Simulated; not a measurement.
# InAs monolayer: energy less the reference against strain, fitted and tested on a withheld row

System: InAs monolayer, 1 In and 1 As in the cell.

Method: DFT PBE, scalar-relativistic, plane waves, PAW; PAW set soft_1. Settings shared by all rows: cutoff 420 eV, 9×9×1 k-mesh. The width is clamped, so the contraction across the strain that a free sheet shows is left out. The starting cell was built on a prototype and not taken from a measurement. Only the zone centre was solved, so an instability at another wavevector cannot show here.

Energies are extrapolated to zero smearing, and E0 is that at rest; the cell is clamped and the atoms are relaxed.

Computed values, one withheld:

| strain (%) | energy less the reference (meV/atom) |
| --- | --- |
| -3 | 8.90 |
| -2 | ? |
| -1 | 0.98 |
| 0 | 0.00 |
| 1 | 0.95 |
| 2 | 3.77 |
| 3 | 8.40 |
| 4 | 14.76 |
| 5 | 22.80 |

What energy less the reference should the row at strain = -2 % hold? Fit a suitable law to the other rows.

**Law.** Counted from rest, the energy starts with the square of the strain, and a cubic term holds the first anharmonic part. In symbols, E = c2 x² + c3 x³, x in %, with energy less the reference in meV/atom.

**Fit.** Least squares on 7 rows gives c2 = 0.96067 and c3 = -0.0096633.

| strain (%) | computed | fit | computed − fit |
| --- | --- | --- | --- |
| -3 | 8.90 | 8.907 | -0.007 |
| -1 | 0.98 | 0.970 | 0.010 |
| 1 | 0.95 | 0.951 | -0.001 |
| 2 | 3.77 | 3.765 | 0.005 |
| 3 | 8.40 | 8.385 | 0.015 |
| 4 | 14.76 | 14.752 | 0.008 |
| 5 | 22.80 | 22.809 | -0.009 |

The cubic term is negative, so stretching costs less than compression of the same size.

**Prediction.** At strain = -2 % the law predicts 3.920 meV/atom. The computed value is 3.93 meV/atom, 0.010 above the prediction. The row lies between fitted rows, so this is an interpolation. The miss is about equal to the rms residual of the fit, 0.009.

Wall times in the study that this comes from, which may hold more runs than are used here (PBE, InAs, 2 atoms, k-mesh 9×9×1, cutoff 420 eV), all on 8 threads of Intel Xeon Platinum 8581C at 2.30GHz (Emerald Rapids), shared host:

| run | runs | wall time |
| --- | --- | --- |
| cell relaxation | 2 | 4.1 to 4.3 s each |
| DFPT phonons | 9 | 11 to 14 s each |
| relaxation of atoms | 8 | 5.9 to 6.5 s each |

[Hosts, paths, dates, database ids (printed as entryN), source tags and the programs' standing remarks are cut or masked in the printed files.]
